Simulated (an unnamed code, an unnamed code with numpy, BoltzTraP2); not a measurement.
# Ba2SeO (invented, alpha-NaFeO2 type): deformation potentials from strained cells, part 2 of 2

What does a small strain do to the gap and valleys of Ba2SeO (invented, alpha-NaFeO2 type)? The cell was relaxed beforehand at this level; its volume lies 1.1 % over that of the starting entry.

unnamed code; DFT PBE, scalar-relativistic, plane waves, PAW.

So far. Step 5 (Strained cell: uniform, -0.5 %): The pressure is 0.72 GPa.

### 8. Strained cell: along z, +0.5 % (continued)

From the run's Fermi level; bands 1 to 21 are filled. Levels at the listed points:

| k1 | k2 | k3 | band 19 (eV) | band 20 (eV) | band 21 (eV) | band 22 (eV) | band 23 (eV) | band 24 (eV) |
| --- | --- | --- | --- | --- | --- | --- | --- | --- |
| 0 | 0.5 | 0.5 | -1.547 | -1.39 | -1.122 | 0.8913 | 3.8 | 4.12 |
| 0.5 | 0 | 0.5 | -1.547 | -1.39 | -1.122 | 0.8913 | 3.8 | 4.12 |
| 0.5 | 0.5 | 0 | -1.547 | -1.39 | -1.122 | 0.8913 | 3.8 | 4.12 |
| 0 | 0 | 0 | -1.362 | -0.8912 | -0.8912 | 1.89 | 2.912 | 2.912 |

### 9. Strained cell: along z, -0.5 %

The opposite sign, so that central differences cancel the even orders.

The cell differs from the one that the last finished run ended in (a 7.605 → 7.538 Å, b 7.605 → 7.538 Å, c 7.605 → 7.538 Å, α 32.7 → 33.0°, β 32.7 → 33.0°, γ 32.7 → 33.0°).

input.yaml

```yaml
crystal:
  lattice:
    - [2.1406771205, 1.2359205117, 7.1209031769]
    - [-2.1406771205, 1.2359205117, 7.1209031769]
    - [0.0, -2.4718410235, 7.1209031769]
  atoms:
    - { symbol: O, position: [1.0, 0.0, 0.0] }
    - { symbol: Se, position: [0.5, 0.5, 0.5] }
    - { symbol: Ba, position: [0.2630849788, 0.2630849788, 0.2630849788] }
    - { symbol: Ba, position: [0.7369150212, 0.7369150212, 0.7369150212] }
kpoints:
  mp_grid: { grid: [6, 6, 6] }
hamiltonian:
  xc: pbe
scf:
  occupations: { method: gaussian, width: 0.01 }
  n_extra_bands: 8
output:
  forces: true
  stress: true
  eigenvalues: true
  eigenstates:
    kpoints: [[0.0, 0.5, 0.5], [0.5, 0.0, 0.5], [0.5, 0.5, 0.0], [0.0, 0.0, 0.0]]
  write_potential: true
  volumetric_format: npy
relax:
  adjacent_minimum: "off"
  f_tol: 0.002
  max_steps: 30
```

Run with:

```console
$ dft run input.yaml --threads 2 --pin off --max-ram 5120MiB --backend cpu --events-out ev --progress --plain --runs-dir out
```

Numbers of over 12 decimals in the logs are rounded to 6 here.

What it wrote:

```text
[...]
Crystal: 4 atoms, lattice volume = 113.039 Å³
Basis set: ecut = 420 eV, 2201 PW (Γ), FFT grids on a1−a2, a2, −a2+a3, exchange–correlation on 60×108×60 points (8 copies of the dense FFT grid, shifted against one another)
Bands: 29, of which v1, the nominal top of the filled ones, is band 21 counted from 1 (20 counted from 0)
Symmetry: 12 space group operations
[...]
--- Relaxed structure (3 steps of the walk, 2 accepted, 0 SCFs on fresh bases) ---
  F+E_penalty+E_count = -17941.84911620 eV   max|allowed force component| = 2.690e-5 eV/Å
  atoms:
    - { symbol: O, position: [1.0, 0.0, 0.0] }
    - { symbol: Se, position: [0.5, 0.5, 0.500000] }
    - { symbol: Ba, position: [0.263184, 0.263184, 0.263184] }
    - { symbol: Ba, position: [0.736816, 0.736816, 0.736816] }
[key lines of the parts left out:]
SCF converged after 6 iterations
Free energy (F): -17941.849116 eV
Fermi energy:    8.485170 eV
P = ⅓ Tr σ = 0.2401 GPa (2.401 kbar)
```

It took 6.1 s on 2 threads of Intel Xeon 6975P-C (Granite Rapids), shared host; peak memory 0.54 GiB; 12 s of CPU time.

From the run's Fermi level; bands 1 to 21 are filled. Levels at the listed points:

| k1 | k2 | k3 | band 19 (eV) | band 20 (eV) | band 21 (eV) | band 22 (eV) | band 23 (eV) | band 24 (eV) |
| --- | --- | --- | --- | --- | --- | --- | --- | --- |
| 0 | 0.5 | 0.5 | -1.517 | -1.37 | -1.119 | 0.8972 | 3.872 | 4.171 |
| 0.5 | 0 | 0.5 | -1.517 | -1.37 | -1.119 | 0.8972 | 3.872 | 4.171 |
| 0.5 | 0.5 | 0 | -1.517 | -1.37 | -1.119 | 0.8972 | 3.872 | 4.171 |
| 0 | 0 | 0 | -1.336 | -0.8972 | -0.8972 | 1.983 | 2.901 | 2.901 |

### 10. Deformation potentials

Levels of different cells share no zero. Differences between bands need none; single edges are taken against a deep semicore band.

This step: DFT PBE, scalar-relativistic, plane waves, PAW (unnamed code with numpy post-processing).

Numbers from this step:

```
modulus for uniform scaling (Voigt)     : 46.6 GPa
conduction volume potential             : 1.674 eV, from the deepest semicore band
valence volume potential                : -0.092 eV, from the deepest semicore band
longitudinal constants                  : 64.2, 64.2, 80.9 GPa, along x, y and z of the run's Cartesian frame, ions relaxed
effective acoustic potentials           : 1.97, 1.96 eV, electrons and holes, as the scattering model takes them: the volume part, with a shear part where a uniaxial potential or b and d were obtained; below cubic symmetry the r.m.s. over the strain directions that were run, each counted once
bulk modulus                            : 46.6 GPa
volume deformation potential of the gap : 1.766 eV, dE_gap/dlnV
pressure coefficient of the gap         : -39.5 meV/GPa
```

Central differences at +-0.005; hydro per unit volume strain; mean over a degenerate set; potential at the nuclei: smooth potential under a Gaussian of 0.2 Å, mean over atoms; neither reference gives absolute potentials. Deformation, by row:

| strain | band | point | kx (Å⁻¹) | ky (Å⁻¹) | kz (Å⁻¹) | dE/d(strain), from the electrostatic potential at the nuclei (eV) | the same from the deepest semicore band (eV) | lowest branch less the mean (eV) | highest branch less the mean (eV) |
| --- | --- | --- | --- | --- | --- | --- | --- | --- | --- |
| hydro | conduction | F | 0.734 | 0.424 | -0.293 | - | 1.674 | - | - |
| hydro | valence | Γ | 0 | 0 | 0 | - | -0.092 | 0 | 0 |
| xx | conduction | F | 0.734 | 0.424 | -0.293 | - | 3.376 | - | - |
| xx | conduction | F | 0 | -0.847 | -0.293 | - | 0.568 | - | - |
| xx | valence | Γ | 0 | 0 | 0 | - | -0.831 | -2.263 | 2.263 |
| zz | conduction | F | 0.734 | 0.424 | -0.293 | - | 0.165 | - | - |
| zz | valence | Γ | 0 | 0 | 0 | - | 1.362 | 0 | 0 |

One per cent more volume, by uniform scaling, moves the gap of 1.79 eV by +18 meV.

### 11. What came out

```json
{"modulus for uniform scaling (Voigt)": "46.6 GPa", "conduction volume potential": "1.674 eV, from the deepest semicore band", "valence volume potential": "-0.092 eV, from the deepest semicore band", "longitudinal constants": "64.2, 64.2, 80.9 GPa, along x, y and z of the run's Cartesian frame, ions relaxed", "effective acoustic potentials": "1.97, 1.96 eV, electrons and holes, as the scattering model takes them: the volume part, with a shear part where a uniaxial potential or b and d were obtained; below cubic symmetry the r.m.s. over the strain directions that were run, each counted once", "bulk modulus": "46.6 GPa", "volume deformation potential of the gap": "1.766 eV, dE_gap/dlnV", "pressure coefficient of the gap": "-39.5 meV/GPa"}
```

The gap changes by 1.77 eV per unit of uniform volume strain, and by -40 meV per GPa of hydrostatic pressure. Uniform shrinking of the cell narrows the gap. Differences between bands need no reference. Shifts of a single edge depend on the reference, and the one used here is not absolute. Spin–orbit coupling is left out, which can shift and split bands of the heavier elements. The structure was built on a prototype and is not known to exist; its stability against other structures was not tested. Below cubic symmetry pressure strains the axes unequally, so the pressure coefficient is built from the potentials along the axes and differs from −a/B.

[Launcher and loader lines and one remark on files are left out of these logs.]

[Logs are printed without paths, hosts, clocks, repeated set-up lines and the standing remarks that a program may print on its own settings, such as how far it seeks lower states.]

[Hosts, paths, dates, database ids (printed as entryN), source tags and the programs' standing remarks are cut or masked in the printed files.]
